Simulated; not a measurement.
## What other settings do to the phonons of InF (model cell, started as wurtzite)

Aim: a phonon run on InF (model cell, started as wurtzite) at the usual settings, then tests of other inputs against it.

Method: DFT PBE, scalar-relativistic, plane waves, PAW.

The structure was built from a prototype and need not be the compound's stable phase.

## Step 1: The structure

Symmetry: P6_3mc, No. 186, hexagonal system. Conventional cell: a = 3.642 Å, b = 3.642 Å, c = 8.930 Å, α = 90.00°, β = 90.00°, γ = 120.00°. Nearest to In lie 3 F at 2.45 Å. Nearest to F lie 3 In at 2.45 Å. Farther neighbours and most contacts between anions are not listed.

## Step 2: Modes at Γ

The cell comes from relaxations at this level that are not shown. The zone centre comes first: it holds the modes that light can see, as far as symmetry allows. The response to a homogeneous field gives the Born charges and the dielectric tensor, and its change with displacement the Raman tensors.

The input, input.yaml:

```yaml
crystal:
  lattice:
    - [3.6423155126, -2.6045e-06, 0.0]
    - [-1.8211555007, 3.1543390647, 0.0]
    - [0.0, 0.0, 8.9296575322]
  atoms:
    - { symbol: In, position: [0.3333333333, 0.6666666667, 0.0081254377] }
    - { symbol: In, position: [0.6666666667, 0.3333333333, 0.5081254377] }
    - { symbol: F, position: [0.3333333333, 0.6666666667, 0.3668745623] }
    - { symbol: F, position: [0.6666666667, 0.3333333333, 0.8668745623] }
kpoints:
  mp_grid: { grid: [9, 9, 4] }
hamiltonian:
  xc: pbe
scf:
  occupations: { method: fixed }
output:
  eigenvalues: true
phonons:
  method: dfpt
  dielectric: true
  rigid_motions: translations
  raman: true
```

The run is started by

```console
$ dft run input.yaml --threads 4 --pin off --max-ram 7168MiB --backend cpu --events-out ev --progress --plain --runs-dir out
```

Numbers of over 12 decimals in the logs are rounded to 6 here.

The program printed:

```text
Engine: dft, aarch64-unknown-linux-gnu
Pseudopotentials: kind: paw
Pseudopotential: In, paw, valence charge 13, recommended cutoff 420 eV (normal), In.paw
Pseudopotential: F, paw, valence charge 7, recommended cutoff 420 eV (normal), F.paw
Functional definition: PBE
  parameter kappa = 0.804
  parameter beta = 0.066725
  exchange = pbe_x(kappa = kappa, mu = beta*pi^2/3)
  correlation = pbe_c(beta = beta)
Crystal: 4 atoms, lattice volume = 102.594 Å³
Basis set: ecut = 420 eV, 1961 PW (Γ), exchange–correlation on 50×50×120 points (8 copies of the dense FFT grid, shifted against one another)
Bands: 24, of which v1, the nominal top of the filled ones, is band 20 counted from 1 (19 counted from 0)
Symmetry: 12 space group operations
k-points: 95 of 324 (irreducible under 2 space group operations, time reversal used)
Non-local potential: In, projectors of the file, l = 0: 2, l = 1: 2, l = 2: 2, l = 3: 2
Non-local potential: F, projectors of the file, l = 0: 2, l = 1: 2, l = 2: 1
PAW form: soft (Blöchl's): semilocal exchange-correlation on the pseudo side does not see the compensation charge
PAW one-centre angular grid: In, 590 points (default); XC on 64 Gauss nodes
PAW one-centre angular grid: F, 110 points (default); XC on 64 Gauss nodes
Initial density: superposition of atomic densities (neutral atoms: chi_scale 0, normalization atom), corrected by the library's trained network
Initial wavefunctions: pseudopotential atomic-orbital guess
Functional: x = pbe(κ = 0.804, μ = 0.219515), c = pbe(β = 0.066725)
SCF iter   1: F=—  HF=-12813.073575 eV  |F-HF|=—  |Δ(HF+E_count)|=         —  Δρ=1.75e-3  dr2=3.36e-3  ethr=1.77e-3  ⟨swp⟩=4.6  Hψ=7927  notcnv=0  defer=190
preconditioner: auto → Resta (q_TF=auto, 2.332 Å⁻¹)  ε∞=3.6  [insulator: Δε(μ)=1.674 eV  Ē_g=14.435 eV  n_scr=24 (ndim 8)  ℏωp=23.2 eV  f_vac=0.172  ε∞_Penn≈3.6]
SCF iter   2: F=—  HF=-12813.074494 eV  |F-HF|=—  |Δ(HF+E_count)|=   9.19e-4  Δρ=1.06e-3  dr2=1.22e-3  ethr=8.40e-6  ⟨swp⟩=3.0  Hψ=5131  notcnv=0  defer=190
SCF iter   3: F=—  HF=-12813.075261 eV  |F-HF|=—  |Δ(HF+E_count)|=   7.67e-4  Δρ=7.81e-4  dr2=4.79e-4  ethr=3.06e-6  ⟨swp⟩=2.0  Hψ=3230  notcnv=0  defer=190
SCF iter   4: F=—  HF=-12813.075215 eV  |F-HF|=—  |Δ(HF+E_count)|=   4.55e-5  Δρ=1.87e-4  dr2=4.06e-5  ethr=1.20e-6  ⟨swp⟩=2.0  Hψ=4364  notcnv=0  defer=175
SCF iter   5: F=—  HF=-12813.075247 eV  |F-HF|=—  |Δ(HF+E_count)|=   3.16e-5  Δρ=5.94e-5  dr2=5.78e-6  ethr=1.02e-7  ⟨swp⟩=2.0  Hψ=3040  notcnv=0  defer=3
SCF iter   6: F=—  HF=-12813.075262 eV  |F-HF|=—  |Δ(HF+E_count)|=   1.51e-5  Δρ=1.80e-5  dr2=3.19e-7  ethr=1.45e-8  ⟨swp⟩=2.3  Hψ=3816  notcnv=0  defer=2
SCF iter   7: F=—  HF=-12813.075268 eV  |F-HF|=—  |Δ(HF+E_count)|=   6.21e-6  Δρ=6.80e-6  dr2=6.25e-8  ethr=7.97e-10  ⟨swp⟩=2.0  Hψ=3990  notcnv=0
SCF iter   8: F=—  HF=-12813.075268 eV  |F-HF|=—  |Δ(HF+E_count)|=   2.15e-7  Δρ=1.53e-6  dr2=1.76e-9  ethr=1.56e-10  ⟨swp⟩=3.0  Hψ=4248  notcnv=0
SCF iter   9: F=—  HF=-12813.075268 eV  |F-HF|=—  |Δ(HF+E_count)|=   2.27e-9  Δρ=3.22e-7  dr2=1.43e-10  ethr=4.41e-12  ⟨swp⟩=2.0  Hψ=3040  notcnv=0
SCF iter  10: F=-12813.075268 eV  HF=-12813.075268 eV  |F-HF|=5.46e-12  |Δ(HF+E_count)|=  2.40e-10  Δρ=8.05e-8  dr2=5.90e-12  ethr=1.00e-12  ⟨swp⟩=7.5  Hψ=13088  notcnv=0
SCF 1 converged in 10 iterations: F = -12813.075268 eV  dr2 = 5.90e-12
  greatest PAW one-centre occupation: 0.985 electrons in one spin orbital (limit 2), on the In atom at site 1 (counted from 0), in its partial waves of l = 2
NSCF: frozen V_eff on 4 k-points
DFPT response loops at Γ: preconditioner auto → none (the input reference at scf.mixing.eps_inf says where Resta's filter doesn't serve); β = 0.50; Broyden in place of MSR1
── the response to a field inside a basis, on 14×14×6 k-points: an SCF that follows is theirs, and a resumed run solves both again ──
Bands: 21, of which v1, the nominal top of the filled ones, is band 20 counted from 1 (19 counted from 0)
k-points: 168
Initial density: handed on by an earlier stage of this run
Initial wavefunctions: pseudopotential atomic-orbital guess (no wavefunctions were taken with the density)
Eigensolver: Dense (168 Hₖ)
SCF iter   1: F=—  HF=-12813.061630 eV  |F-HF|=—  |Δ(HF+E_count)|=         —  Δρ=3.42e-4  dr2=2.38e-5  ethr=1.00e-1
preconditioner: auto → Resta (q_TF=auto, 2.332 Å⁻¹)  ε∞=4.2  [insulator: Δε(μ)=1.644 eV  Ē_g=13.062 eV  n_scr=24 (ndim 8)  ℏωp=23.2 eV  f_vac=0.179  ε∞_Penn≈4.2]
SCF iter   2: F=—  HF=-12813.061630 eV  |F-HF|=—  |Δ(HF+E_count)|=   3.47e-7  Δρ=1.31e-4  dr2=9.92e-6  ethr=5.96e-8
SCF iter   3: F=—  HF=-12813.061630 eV  |F-HF|=—  |Δ(HF+E_count)|=   4.86e-7  Δρ=7.44e-5  dr2=1.06e-6  ethr=2.48e-8
SCF iter   4: F=—  HF=-12813.061631 eV  |F-HF|=—  |Δ(HF+E_count)|=   4.05e-7  Δρ=3.11e-6  dr2=9.59e-9  ethr=2.65e-9
SCF iter   5: F=—  HF=-12813.061631 eV  |F-HF|=—  |Δ(HF+E_count)|=   5.80e-9  Δρ=1.22e-6  dr2=2.21e-9  ethr=2.40e-11
SCF iter   6: F=—  HF=-12813.061631 eV  |F-HF|=—  |Δ(HF+E_count)|=   1.23e-9  Δρ=2.54e-7  dr2=1.22e-10  ethr=5.52e-12
SCF iter   7: F=-12813.061631 eV  HF=-12813.061631 eV  |F-HF|=2.00e-11  |Δ(HF+E_count)|=  2.09e-10  Δρ=6.21e-8  dr2=3.99e-12  ethr=1.00e-12
SCF 1 converged in 7 iterations: F = -12813.061631 eV  dr2 = 3.99e-12
DFPT response loops at Γ: mixed as the last ones told, above
DFPT response loops at Γ: mixed as the last ones told, above
WARN: field response: ε∞ stands inside a basis, on 14×14×6 points; the force constants stand on the 9×9×4 k-mesh, whose period is 13.53 times the interband length at k = (0.1111, 0.4444, 0.0000), direct gap 1.933 eV, under 14: take them and everything formed from them as unconverged, and compare with a denser kpoints.mp_grid
SCF converged after 10 iterations
Free energy (F): -12813.075268 eV
Harris-Foulkes:  -12813.075268 eV  (|F-HF|=5.46e-12)
Internal energy: -12813.075268 eV  (E = F + TS)
E sigma→0 (E₀):  -12813.075268 eV
Fermi energy:    3.763666 eV
--- Per-component energies (eV) ---
  E_band       = -262.893877
  E_kinetic    = 889.313090
  E_local      = -4215.997708  (includes V_loc(G=0)·N_el)
  E_nonlocal   = 879.204268
  E_hartree    = 1654.865532
  E_xc         = -590.908113
  E_vxc        = -402.754189  (∫ρ·V_xc dr)
  E_paw        = -8700.581195  (= ΣΔE_a)
  E_vpaw       = -722.394535  (= ΣTr[D̂ρ^β])
  E_aug_tail   = 0.004110  (compensation charges beyond the density's cutoff)
  E_ewald      = -2728.975253
  E_smearing   = -0.000000  (= −TS)
  E_closure    = 0.000000  (closes the sum)
  Σ components = -12813.075268   (vs F -12813.075268, Δ=0.00e0)
--- Band table (eV; the first three rows and the last of 95) ---
  k-point 0: bands = [... 16 lower, 0.2166, 0.2166, 0.7027, 2.0531, 5.4368, 7.8786, 11.7196, 12.5859]
  k-point 1: bands = [... 16 lower, 0.2131, 0.2131, 0.8977, 1.8297, 5.7583, 7.4091, 12.4007, 12.5994]
  k-point 2: bands = [... 16 lower, 0.2050, 0.2050, 1.3510, 1.3510, 6.5264, 6.5264, 12.6336, 12.6336]
  k-point 94: bands = [... 16 lower, -0.1751, -0.1751, 2.8519, 2.8519, 7.0603, 7.0603, 8.5260, 8.5260]
--- Phonons (Γ-DFPT): 4 representative perturbations + reference, on 95 of 324 k-points (Σ response iterations 14) ---
  k mesh reduced under 2 symmetry operations, with k and −k counted as one. Each operation leaves every solved perturbation unchanged. A smaller set is not considered because the run solves the response to a homogeneous field
  ASR residual: 1.711e-5 → 0.000e0 eV/Å²; symmetrization residual: 8.228e-5 eV/Å²
  ASR residual per site (eV/Å²): 1.71e-5 1.71e-5 1.17e-5 1.17e-5
  Γ frequencies (cm⁻¹): -8.86 -8.86 0.00 0.00 0.00 50.84 100.25 100.25 109.24 109.24 220.98 279.30
  ε∞ (high-frequency dielectric tensor):
        7.029680     0.000000    -0.000000
        0.000000     7.029680    -0.000000
       -0.000000    -0.000000     3.257420
  softest optical mode at Γ: -8.86 cm⁻¹; the repairs (sum rule, projections) moved no ω² at Γ by more than (3.78 cm⁻¹)²
  Born effective charges Z* (e; rows j = field, columns β = displacement):
    site 0:
         1.72280    0.00000   -0.00000
         0.00000    1.72280   -0.00000
        -0.00000   -0.00000    1.30414
    site 1:
         1.72280    0.00000   -0.00000
         0.00000    1.72280   -0.00000
        -0.00000   -0.00000    1.30414
    site 2:
        -1.72280   -0.00000   -0.00000
        -0.00000   -1.72280   -0.00000
         0.00000    0.00000   -1.30414
    site 3:
        -1.72280   -0.00000    0.00000
        -0.00000   -1.72280    0.00000
         0.00000    0.00000   -1.30414
  Z* charge neutrality: 2.177e-3 e pre-enforcement
  solved inside a basis spanned on kpoints, on 14×14×6 k-points transformed towards the longest dipole: ε∞ is read to err by 3.0e-2, Z* by 1.4e-2 e (field_mesh: kpoints solves on kpoints); Z* is corrected for what the basis lacks
  Raman tensors (in the event stream and the table raman_tensors.tsv): an entry may err by 1.2e-1 Å², one of the second-order susceptibility by 6.6e-1 pm/V (basis, points and sum rule); their sum over the sites missed zero by 5.314e-4 Å² ahead of its enforcement
  optical modes at Γ without the LO–TO term, one row a degenerate level:
      ω (cm⁻¹)  modes    IR ((D/Å)²/amu)  static Raman (Å⁴/amu)  depolarisation
         -8.86      2             0.0000                 4.2725           0.750
         50.84      1             0.0000                 0.0000               —
        100.25      2             0.0000               268.1560           0.750
        109.24      2            16.8025                10.8635           0.750
        220.98      1             4.8142               312.1254           0.012
        279.30      1             0.0000                 0.0000               —
  optical modes at Γ + LO–TO along q̂ = [1.0000, 0.0000, 0.0000]:
      ω (cm⁻¹)  modes    IR ((D/Å)²/amu)  static Raman (Å⁴/amu)  depolarisation
         -8.86      2             0.0000                 4.2725           0.750
         50.84      1             0.0000                 0.0000               —
        100.25      2             0.0000               268.1560           0.750
        109.24      1             8.4013                 5.4318           0.750
        191.78      1             8.4013                 0.0031           0.750
        220.98      1             4.8142               312.1254           0.012
        279.30      1             0.0000                 0.0000               —
  optical modes at Γ + LO–TO along q̂ = [0.0000, 1.0000, 0.0000]:
      ω (cm⁻¹)  modes    IR ((D/Å)²/amu)  static Raman (Å⁴/amu)  depolarisation
         -8.86      2             0.0000                 4.2725           0.750
         50.84      1             0.0000                 0.0000               —
        100.25      2             0.0000               268.1560           0.750
        109.24      1             8.4013                 5.4318           0.750
        191.78      1             8.4013                 0.0031           0.750
        220.98      1             4.8142               312.1254           0.012
        279.30      1             0.0000                 0.0000               —
  optical modes at Γ + LO–TO along q̂ = [0.0000, 0.0000, 1.0000]:
      ω (cm⁻¹)  modes    IR ((D/Å)²/amu)  static Raman (Å⁴/amu)  depolarisation
         -8.86      2             0.0000                 4.2725           0.750
         50.84      1             0.0000                 0.0000               —
        100.25      2             0.0000               268.1560           0.750
        109.24      2            16.8025                10.8635           0.750
        279.30      1             0.0000                 0.0000               —
        282.06      1             4.8142               643.3388           0.000
```

The job ended after 22 min (4 threads of Arm Neoverse N1, shared host; peak memory 2.8 GiB).

Numbers from this step:

- gap on the k-mesh: 1.673 eV
- volume per atom: 25.65 Å³
- sum-rule residual before enforcement: 1.71e-5 eV/Å²
- miss of the charge sum rule: 0.002177 e
- estimated error of the dielectric tensor: 0.03030
- estimated error of the Born charges: 0.01438 e
- point group: 6mm
- highest optical mode at the zone centre (no LO-TO term): 279.3 cm⁻¹
- lowest optical zone-centre mode: -8.86 cm⁻¹
- mean high-frequency dielectric constant: 5.772
- largest Born charge (third of the trace): 1.583 e
- top of the zone-centre spectrum with the field: 282.1 cm⁻¹

Without the LO-TO term. Patterns of degenerate modes are one choice out of their space. The modes at Γ (shares of kinetic energy by element, %) (negative means imaginary):

| mode | frequency (cm⁻¹) | symmetry | In % | F % |
| --- | --- | --- | --- | --- |
| 1 | -8.9 | E2 | 82 | 18 |
| 2 | -8.9 | E2 | 82 | 18 |
| 3 | 0.0 | acoustic | 86 | 14 |
| 4 | 0.0 | acoustic | 86 | 14 |
| 5 | 0.0 | acoustic | 86 | 14 |
| 6 | 50.8 | B1 | 87 | 13 |
| 7 | 100.2 | E2 | 18 | 82 |
| 8 | 100.2 | E2 | 18 | 82 |
| 9 | 109.2 | E1 | 14 | 86 |
| 10 | 109.2 | E1 | 14 | 86 |
| 11 | 221.0 | A1 | 14 | 86 |
| 12 | 279.3 | B1 | 13 | 87 |

Displacements in mode 6 (50.8 cm⁻¹), the largest set to 1:
```
In1  0.00  0.00  1.00
In2  0.00  0.00 -1.00
F3   0.00  0.00 -0.96
F4   0.00  0.00  0.96
```

Displacements in mode 10 (109.2 cm⁻¹), the largest set to 1:
```
In1 -0.02 -0.17  0.00
In2 -0.02 -0.17  0.00
F3   0.11  1.00  0.00
F4   0.11  1.00  0.00
```

Before it was imposed, the acoustic sum rule was missed by 1.7e-5 eV/Å² and the charge sum rule by 0.0022 e. Small misses are needed for a sound result but don't prove that mesh and cutoff are converged. The lowest optical mode is slightly imaginary, 8.9i cm⁻¹, too near zero to call.

The log warns of the k mesh: “the force constants stand on the 9×9×4 k-mesh, whose period is 13.53 times the interband length at k = (0.1111, 0.4444, 0.0000), direct gap 1.933 eV, under 14: take them and everything formed from them as unconverged”.

## Step 3: The dispersion

The mesh has a single point along some directions, so zone-edge points there are not solved. Linear response on a 3×3×1 q mesh gives force constants as far as a supercell of that size would, and the tensors from the zone-centre run are typed in so that the long-range dipole term is interpolated apart.

input.yaml, the sections that differ from step 2:

```yaml
phonons:
  method: dfpt
  qmesh: [3, 3, 1]
  temperatures: { t_max: 1000, t_step: 50 }
  qpath:
    path:
      - [[0.0, 0.0, 0.0], [0.5, 0.0, 0.0], [0.33333333, 0.33333333, 0.0], [0.0, 0.0, 0.0], [0.0, 0.0, 0.5], [0.5, 0.0, 0.5], [0.33333333, 0.33333333, 0.5], [0.0, 0.0, 0.5]]
      - [[0.5, 0.0, 0.5], [0.5, 0.0, 0.0]]
      - [[0.33333333, 0.33333333, 0.5], [0.33333333, 0.33333333, 0.0]]
    npoints: 10
  non_analytic_term:
    high_frequency_dielectric_tensor: [[7.0297, 0.0, 0.0], [0.0, 7.0297, 0.0], [0.0, 0.0, 3.2574]]
    born_effective_charges:
      - { species: In, tensor: [[1.7228, 0.0, 0.0], [0.0, 1.7228, 0.0], [0.0, 0.0, 1.3041]] }
      - { species: In, tensor: [[1.7228, 0.0, 0.0], [0.0, 1.7228, 0.0], [0.0, 0.0, 1.3041]] }
      - { species: F, tensor: [[-1.7228, 0.0, 0.0], [0.0, -1.7228, 0.0], [0.0, 0.0, -1.3041]] }
      - { species: F, tensor: [[-1.7228, 0.0, 0.0], [0.0, -1.7228, 0.0], [0.0, 0.0, -1.3041]] }
    source: "zone-centre run at this cell"
# crystal, kpoints, hamiltonian, scf, output: as in step 2
```

The program printed:

```text
Warning: phonons: the dynamical matrix that this run interpolates holds no multipole term above the dipole-dipole one, and a site of this crystal is no centre of inversion, so its interpolated transverse optical and acoustic branches and sound speeds can stay off near Gamma, and the density of states and the thermodynamics with them. What a run solves at a wave vector of phonons.qpoints, Gamma apart, where the deck admits one, is free of this, and under fd what a larger phonons.supercell samples
[...]
Crystal: 4 atoms, lattice volume = 102.594 Å³
Basis set: ecut = 420 eV, 1961 PW (Γ), exchange–correlation on 50×50×120 points (8 copies of the dense FFT grid, shifted against one another)
Bands: 24, of which v1, the nominal top of the filled ones, is band 20 counted from 1 (19 counted from 0)
Symmetry: 12 space group operations
k-points: 36 of 324 (time reversal used)
[...]
SCF iter   1: F=—  HF=-12813.073583 eV  |F-HF|=—  |Δ(HF+E_count)|=         —  Δρ=1.75e-3  dr2=3.36e-3  ethr=1.77e-3  ⟨swp⟩=4.6  Hψ=3015  notcnv=0  defer=72
[...]
SCF iter  10: F=-12813.075268 eV  HF=-12813.075268 eV  |F-HF|=7.28e-12  |Δ(HF+E_count)|=  2.47e-10  Δρ=7.96e-8  dr2=5.73e-12  ethr=1.00e-12  ⟨swp⟩=5.5  Hψ=5119  notcnv=0
SCF 1 converged in 10 iterations: F = -12813.075268 eV  dr2 = 5.73e-12
[...]
NSCF: frozen V_eff on 36 k-points
[...]
DFPT response loops at q = (0, 0, 0) (fractional): preconditioner auto → none (the input reference at scf.mixing.eps_inf says where Resta's filter doesn't serve); β = 0.50; Broyden in place of MSR1
[...]
SCF converged after 10 iterations
Free energy (F): -12813.075268 eV
[...]
Internal energy: -12813.075268 eV  (E = F + TS)
E sigma→0 (E₀):  -12813.075268 eV
Fermi energy:    3.763666 eV
[...]
--- Band table (eV; the first three rows and the last of 36) ---
  k-point 0: bands = [... 16 lower, 0.2166, 0.2166, 0.7027, 2.0531, 5.4368, 7.8786, 11.7196, 12.5859]
  k-point 1: bands = [... 16 lower, 0.2131, 0.2131, 0.8977, 1.8297, 5.7583, 7.4091, 12.4007, 12.5994]
  k-point 2: bands = [... 16 lower, 0.2050, 0.2050, 1.3510, 1.3510, 6.5264, 6.5264, 12.6336, 12.6336]
  k-point 35: bands = [... 16 lower, -0.1310, -0.1310, 3.7506, 3.7506, 6.3214, 6.3214, 7.2102, 7.2102]
--- Phonons (Γ-DFPT): 4 representative perturbations + reference (Σ response iterations 14) ---
  ASR residual: 1.682e-5 → 0.000e0 eV/Å²; symmetrization residual: 4.079e-6 eV/Å²
  ASR residual per site (eV/Å²): 1.68e-5 1.68e-5 1.15e-5 1.15e-5
[...]
--- Phonons (arbitrary-q DFPT): 3 irreducible q on the 3×3×1 mesh ---
  q = [0.0000, 0.0000, 0.0000] (star 1, of the zone-centre solve; hermiticity 1.98e-6, symmetrization 1.92e-7): -8.86 -8.86 -0.00 -0.00 0.00 50.84 100.25 100.25 109.24 109.24 220.98 279.30
  q = [0.0000, 0.3333, 0.0000] (star 6, 12 solved perturbations in 3312 linear systems a pass and spin channel, the states on 324 of 324 k-point pairs; hermiticity 4.24e-6, symmetrization 1.81e-6): -26.85 18.12 20.52 32.92 54.19 56.37 80.05 93.77 121.20 144.13 207.61 228.98
[...]
sum rule: each row above includes the acoustic sum rule's correction from the zone centre's row sums; it moved no ω² by more than (0.41 cm⁻¹)²
  mesh force constants: q→R imaginary residual 0.00e0; ASR residual 1.682e-5 → 0.000e0 eV/Å²; symmetrization residual 2.220e-15 eV/Å²
  interpolated dispersion: 94 rows × 12 modes
  density of states and harmonic sums: on the 21×21×7 q-mesh, interpolated from the force constants of a 3×3×1 supercell (with the dipole–dipole term of supplied tensors)
  largest difference from the sums on the solved wave vectors: F 9.31e-2 eV, S 1.20e-4 and C_V 2.65e-5 eV/K
  zero-point energy: 0.066235 eV/cell   skipped modes (ω ≤ 0): 270, of them read as no rigid motion or as one in doubt: 267 (1.358e0 modes/cell left out, lowest -62.28 cm⁻¹)   left out of the sums: 1.13e-1 of the cell's modes: C_V's classical limit lies that fraction below 3 k_B per atom; for a crystal, a wire or a layer, F and S can be off by more, and a phonons.interpolated_qmesh denser along its periods is the remedy for the sampling
```

Run time: 10 min. Hardware: 4 threads; peak memory 2.1 GiB; 37 min of CPU time.

This step gave:

```
sum-rule residual before enforcement                          : 1.68e-5 eV/Å²
lowest mode on the q mesh (acoustic modes at Γ apart)         : -26.85 cm⁻¹
highest frequency at a solved wavevector (no LO-TO term at Γ) : 279.3 cm⁻¹
```

Frequencies (cm⁻¹) solved at each irreducible wavevector; negative means imaginary. Frequencies by wavevector, by row:

| q in reciprocal lattice units | star | mode 1 | mode 2 | mode 3 | mode 4 | mode 10 | mode 11 | mode 12 |
| --- | --- | --- | --- | --- | --- | --- | --- | --- |
| 0 0 0 | 1 | -8.9 | -8.9 | 0 | 0 | 109.2 | 221 | 279.3 |
| 0 0.3333 0 | 6 | -26.9 | 18.1 | 20.5 | 32.9 | 144.1 | 207.6 | 229 |
| 0.3333 0.3333 0 | 2 | -20 | -20 | 47.8 | 47.8 | 114.6 | 201.9 | 201.9 |

Symmetry leaves 3 wavevectors to solve. The lowest mode among them, the acoustic zeros apart, lies at q = (0, 0.333, 0) and is imaginary, 26.9i cm⁻¹, so the energy falls along it.

(Continued in part 2 of 2.)

[Logs are printed without paths, hosts, clocks, repeated set-up lines and the standing remarks that a program may print on its own settings, such as how far it seeks lower states.]

[Hosts, paths, dates, database ids (printed as entryN), source tags and the programs' standing remarks are cut or masked in the printed files.]
